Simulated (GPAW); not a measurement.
## Screening of a field by 1T-SbTeI monolayer

Wanted: the out-of-plane polarisability of 1T-SbTeI monolayer.

Method: GPAW, PAW setups; layer in a repeated cell with vacuum, relaxation of atoms and in-plane cell, in the first sound run; inputs show where later runs differ, in GPAW 26.7.0.

### 1. Set-up

The cell holds 3 atoms: 1 I, 1 Sb and 1 Te. Cell: a = 4.277 Å, b = 4.277 Å, c = 17.127 Å, α = 90.0°, β = 90.0°, γ = 120.0°. Vacuum lies along c.

### 2. Relaxing the atoms

Forces are removed first; all later runs use this geometry.

Contents of run.py:

```python
import json
import numpy as np
from ase import Atoms
from ase.filters import FrechetCellFilter
from ase.optimize import BFGS
from gpaw import GPAW, PW

slab = Atoms(
    ['I', 'Sb', 'Te'],
    positions=[
        [2.13863, 1.23474, 7.00000],
        [0.00000, 0.00000, 8.63211],
        [-0.00000, 2.46947, 10.12743]],
    cell=[[4.27725, 0.0, 0.0], [-2.13862, 3.70421, 0.0], [0.0, 0.0, 17.1274]],
    pbc=[True, True, True])

slab.calc = GPAW(mode=PW(600), xc='PBE', kpts={'size': (9, 9, 1), 'gamma': True},
                 occupations={'name': 'fermi-dirac', 'width': 0.05}, nbands='160%',
                 convergence={'density': 1e-05}, maxiter=200,
                 symmetry={'tolerance': 1e-3}, txt='slab.txt')
result = {}
# The in-plane cell is free; stress needs a cell that repeats along all three vectors
path = []
opt = BFGS(FrechetCellFilter(slab, mask=[1, 1, 0, 0, 0, 1]), maxstep=0.2)
opt.attach(lambda: path.append((slab.get_potential_energy(), slab.positions.tolist(), slab.get_forces().tolist())))
result['relaxed'] = bool(opt.run(fmax=0.02, steps=45))
result['path'] = path
result['cell'] = slab.cell.tolist()
print('in-plane lattice', slab.cell.cellpar().round(4)[[0, 1, 5]])
energy = slab.get_potential_energy()
fermi = slab.calc.get_fermi_level()
v = slab.calc.get_electrostatic_potential().mean((0, 1)) - fermi
n = slab.calc.get_pseudo_density().mean((0, 1))
L = slab.cell[2, 2]
z = np.arange(len(v)) * L / len(v)
low, high = slab.positions[:, 2].min(), slab.positions[:, 2].max()
below, above = np.interp([low - 4.8, high + 4.8], z, v)
slopes = [np.interp(x, z, np.gradient(v, z)) for x in (low - 4.8, high + 4.8)]
eps = np.array([[slab.calc.get_eigenvalues(k, s) for k in range(len(slab.calc.get_ibz_k_points()))]
                for s in range(slab.calc.get_number_of_spins())]) - fermi
top, bottom = eps[eps < 0].max(), eps[eps > 0].min()
dipole = slab.get_dipole_moment()[2]
print(f'energy {energy:.4f} eV, Fermi level {fermi:.4f} eV, dipole {dipole:.5f} e A')
print(f'potential 4.8 A off the faces, from the Fermi level: lower {below:.4f} eV, upper {above:.4f} eV')
print(f'slope of the potential there: lower {slopes[0]:.5f}, upper {slopes[1]:.5f} eV/A')
print(f'nearest levels on the mesh: {top:.4f} and {bottom:.4f} eV')
print('magnetic moment', round(slab.get_magnetic_moment(), 3))
result.update(energy=energy, fermi=fermi, dipole=dipole, below=below, above=above, slopes=slopes, edges=[top, bottom],
              z=z.tolist(), v=v.tolist(), n=n.tolist(), positions=slab.positions.tolist(),
              forces=slab.get_forces(apply_constraint=False).tolist(), moments=slab.get_magnetic_moments().tolist())
json.dump(result, open('result.json', 'w'))
```

On the command line:

```sh
$ OMP_NUM_THREADS=1 OPENBLAS_NUM_THREADS=1 python run.py
```

What it wrote:

```text
Step          Energy          fmax
BFGS:    0       -9.286303        2.105761
BFGS:    1       -9.443208        1.749836
BFGS:    2       -9.772318        0.556583
BFGS:    3       -9.791253        0.322230
BFGS:    4       -9.797517        0.304866
BFGS:    5       -9.806777        0.349970
BFGS:    6       -9.821060        0.325201
BFGS:    7       -9.833376        0.292366
BFGS:    8       -9.841036        0.320112
BFGS:    9       -9.844912        0.235458
BFGS:   10       -9.846930        0.137140
BFGS:   11       -9.848185        0.049386
BFGS:   12       -9.848474        0.011294
in-plane lattice [  4.3157   4.3157 119.9999]
energy -9.8485 eV, Fermi level -1.0085 eV, dipole 0.06217 e A
potential 4.8 A off the faces, from the Fermi level: lower 4.9008 eV, upper 4.7448 eV
slope of the potential there: lower 0.04072, upper 0.04100 eV/A
nearest levels on the mesh: -0.6398 and 0.5371 eV
magnetic moment 0.0
```

The job ended after 11 min (1 thread of Arm Neoverse V1, shared host; peak memory 0.42 GiB).

Numbers from this step:

| Item | Value |
| --- | --- |
| dipole along the normal | 0.06217 e·Å |
| levels nearest the Fermi level on the mesh | -0.6398, 0.5371 eV from the Fermi level |

The electrostatic potential energy of an electron (without an applied field's), less the Fermi level, planar mean by z:

z (Å), electrostatic potential energy of an electron (without an applied field's), less the Fermi level, planar mean (eV) and a bar from the least value:
```
        0        4.8 ##############################
        1        4.9 ##############################
        2        4.9 ##############################
        3        4.9 ##############################
        4        5.0 ##############################
        5        4.7 #############################
        6       -1.1 ##################
        7       -8.8 ##
        8       -2.4 ###############
        9       -9.8 
       10       -8.7 ##
       11       -2.6 ###############
       12        4.1 ############################
       13        4.6 #############################
       14        4.7 #############################
       15        4.7 ##############################
       16        4.8 ##############################
       17        4.8 ##############################
```

The pseudo valence density, planar mean by z:

```
z (Å)  pseudo valence density, planar mean (e/Å³)
 0.00                                           0
 0.52                                           0
 0.87                                           0
 1.40                                           0
 1.75                                      1.1e-6
 2.27                                      5.4e-6
 2.80                                      2.5e-5
 3.15                                      6.9e-5
 3.67                                      3.3e-4
 4.19                                     0.00154
 4.54                                     0.00434
 5.07                                      0.0206
 5.42                                      0.0556
 5.94                                       0.191
 6.47                                       0.167
 6.82                                       0.148
 7.34                                       0.250
 7.86                                       0.200
 8.21                                       0.348
 8.74                                       0.988
 9.09                                       0.515
 9.61                                       0.274
10.14                                       0.169
10.49                                      0.0931
11.01                                       0.194
11.53                                      0.0708
11.88                                      0.0287
12.41                                     0.00673
12.76                                     0.00253
13.28                                      5.8e-4
13.81                                      1.4e-4
14.16                                      5.1e-5
14.68                                      1.2e-5
15.20                                      3.0e-6
15.55                                      1.2e-6
16.08                                           0
16.43                                           0
16.95                                           0
```

The relaxation lowered the energy of the cell by 0.562 eV (energies extrapolated to zero smearing; the optimiser's log prints free energies). The largest force left on a free atom is 0.011 eV/Å.

### 3. Plane waves, PBE

The work function is the vacuum plateau of the electrostatic potential less the Fermi level; a dipole layer lets the two faces have plateaus of their own.

This step: GPAW, PAW setups; slab in vacuum (GPAW 26.7.0).

The cell differs from the one that the last finished run ended in (c 17.127 → 17.705 Å).

Changes to run.py since step 2:

```diff
@@ -3,4 +3,2 @@
 from ase import Atoms
-from ase.filters import FrechetCellFilter
-from ase.optimize import BFGS
 from gpaw import GPAW, PW
@@ -10,21 +8,14 @@
     positions=[
-        [2.13863, 1.23474, 7.00000],
-        [0.00000, 0.00000, 8.63211],
-        [-0.00000, 2.46947, 10.12743]],
-    cell=[[4.27725, 0.0, 0.0], [-2.13862, 3.70421, 0.0], [0.0, 0.0, 17.1274]],
-    pbc=[True, True, True])
+        [2.15786, 1.24584, 7.00000],
+        [0.00000, -0.00000, 9.03259],
+        [-0.00000, 2.49168, 10.70519]],
+    cell=[[4.31572, -0.0, 0.0], [-2.15785, 3.73752, 0.0], [0.0, 0.0, 17.7052]],
+    pbc=[True, True, False])
 
-slab.calc = GPAW(mode=PW(600), xc='PBE', kpts={'size': (9, 9, 1), 'gamma': True},
+slab.calc = GPAW(mode=PW(400), xc='PBE', kpts={'size': (9, 9, 1), 'gamma': True},
                  occupations={'name': 'fermi-dirac', 'width': 0.05}, nbands='160%',
                  convergence={'density': 1e-05}, maxiter=200,
+                 poissonsolver={'dipolelayer': 'xy'},
                  symmetry={'tolerance': 1e-3}, txt='slab.txt')
 result = {}
-# The in-plane cell is free; stress needs a cell that repeats along all three vectors
-path = []
-opt = BFGS(FrechetCellFilter(slab, mask=[1, 1, 0, 0, 0, 1]), maxstep=0.2)
-opt.attach(lambda: path.append((slab.get_potential_energy(), slab.positions.tolist(), slab.get_forces().tolist())))
-result['relaxed'] = bool(opt.run(fmax=0.02, steps=45))
-result['path'] = path
-result['cell'] = slab.cell.tolist()
-print('in-plane lattice', slab.cell.cellpar().round(4)[[0, 1, 5]])
 energy = slab.get_potential_energy()
```

What it wrote:

```text
energy -9.7102 eV, Fermi level -1.1343 eV, dipole 0.04030 e A
potential 4.8 A off the faces, from the Fermi level: lower 5.0522 eV, upper 4.5993 eV
slope of the potential there: lower -0.00014, upper 0.00026 eV/A
nearest levels on the mesh: -0.6406 and 0.5382 eV
magnetic moment 0.0
```

Wall time 24 s (1 thread); peak memory 0.21 GiB.

Numbers from this step:

* dipole along the normal: 0.04030 e·Å
* levels nearest the Fermi level on the mesh: -0.6406, 0.5382 eV from the Fermi level
* upper work function: 4.599 eV
* lower work function: 5.052 eV
* upper ionisation energy: 5.240 eV

Table of electrostatic potential energy of an electron (without an applied field's), less the Fermi level, planar mean by z:

```
z (Å)  electrostatic potential energy of an electron (without an applied field's), less the Fermi level, planar mean (eV)
  0.0                                                                                                                4.83
  0.5                                                                                                                5.05
  1.0                                                                                                                5.05
  1.5                                                                                                                5.05
  2.0                                                                                                                5.05
  2.5                                                                                                                5.05
  3.0                                                                                                                5.05
  3.5                                                                                                                5.05
  4.0                                                                                                                5.05
  4.5                                                                                                                5.02
  5.0                                                                                                                4.92
  5.5                                                                                                                4.47
  6.0                                                                                                                2.55
  6.5                                                                                                               -4.41
  7.0                                                                                                               -12.8
  7.5                                                                                                               -5.30
  8.0                                                                                                              -0.540
  8.5                                                                                                               -4.93
  9.0                                                                                                               -12.4
  9.5                                                                                                               -7.06
 10.0                                                                                                               -4.50
 10.5                                                                                                               -11.5
 11.0                                                                                                               -9.23
 11.5                                                                                                             -0.0872
 12.0                                                                                                                3.37
 12.5                                                                                                                4.29
 13.0                                                                                                                4.52
 13.5                                                                                                                4.58
 14.0                                                                                                                4.59
 14.5                                                                                                                4.60
 15.0                                                                                                                4.60
 15.5                                                                                                                4.60
 16.0                                                                                                                4.60
 16.5                                                                                                                4.60
 17.0                                                                                                                4.60
 17.5                                                                                                                4.69
```

The pseudo valence density, planar mean oscillates, so the rows of the table below give means over windows of 1 Å about each position, cut where the curve ends. Its maxima inside the range that stand out by 2 % of the span (Å: e/Å³): 6.5: 0.239, 7.6: 0.261, 9.1: 0.988, 11.2: 0.205. Its minima: 7.0: 0.118, 8.0: 0.196, 10.7: 0.0820.

Table of pseudo valence density, planar mean by z; means over each step:

```
z (Å)  pseudo valence density, planar mean (e/Å³)
    3                                      2.5e-5
    4                                      4.9e-4
    5                                     0.00938
    6                                       0.121
    7                                       0.187
    8                                       0.235
    9                                       0.690
   10                                       0.273
   11                                       0.150
   12                                      0.0640
   13                                     0.00468
   14                                      2.8e-4
   15                                      1.8e-5
```

The layer is gapped, so the Fermi level lies somewhere inside the gap, set by smearing and numerics, and these work functions are no property of the material; the band edges below the vacuum level are. The potential is flat to 2.6e-4 eV/Å where it is read, so the vacuum is wide enough.

### 4. In a field

A uniform field along the normal polarises the slab; the atoms stay fixed, so this is the electronic response alone.

Changes to run.py since step 3:

```diff
@@ -4,2 +4,3 @@
 from gpaw import GPAW, PW
+from gpaw.external import ConstantElectricField
 
@@ -18,2 +19,3 @@
                  poissonsolver={'dipolelayer': 'xy'},
+                 external=ConstantElectricField(-0.2, [0, 0, 1]),
                  symmetry={'tolerance': 1e-3}, txt='slab.txt')
```

What it wrote:

```text
energy -9.7129 eV, Fermi level -1.1459 eV, dipole -0.06745 e A
potential 4.8 A off the faces, from the Fermi level: lower 4.4647 eV, upper 5.2215 eV
slope of the potential there: lower -0.00008, upper 0.00037 eV/A
nearest levels on the mesh: -0.6436 and 0.5421 eV
magnetic moment 0.0
```

It took 68 s on 1 thread; peak memory 0.32 GiB.

This step gave:

| Quantity | Value |
| --- | --- |
| dipole along the normal | -0.06745 e·Å |
| levels nearest the Fermi level on the mesh | -0.6436, 0.5421 eV from the Fermi level |
| potential below the slab, the applied field's own ramp left out | 4.465 eV from the Fermi level |
| potential above the slab, the applied field's own ramp left out | 5.221 eV from the Fermi level |

Electrostatic potential energy of an electron (without an applied field's), less the Fermi level, planar mean against z:

```
z (Å)  electrostatic potential energy of an electron (without an applied field's), less the Fermi level, planar mean (eV)
    0                                                                                                                4.84
    1                                                                                                                4.46
    2                                                                                                                4.46
    3                                                                                                                4.46
    4                                                                                                                4.46
    5                                                                                                                4.34
    6                                                                                                                2.04
    7                                                                                                               -13.1
    8                                                                                                              -0.706
    9                                                                                                               -12.3
   10                                                                                                               -4.28
   11                                                                                                               -8.81
   12                                                                                                                3.93
   13                                                                                                                5.13
   14                                                                                                                5.22
   15                                                                                                                5.22
   16                                                                                                                5.22
   17                                                                                                                5.22
```

Force by atom:

```
atom  x (eV/Å)  y (eV/Å)  z (eV/Å)    size
  I1    0.0000    0.0000    0.0266  0.0266
 Sb2    0.0000    0.0000   -0.0525  0.0525
 Te3    0.0000    0.0000    0.0265  0.0265
```

The dipole is now -0.0674 e Å, against 0.040 in the run without a field.

(Part 1 of 3 ends here.)

[Logs are printed without paths, hosts, clocks, repeated set-up lines and the standing remarks that a program may print on its own settings, such as how far it seeks lower states.]

[Hosts, paths, dates, database ids (printed as entryN), source tags and the programs' standing remarks are cut or masked in the printed files.]
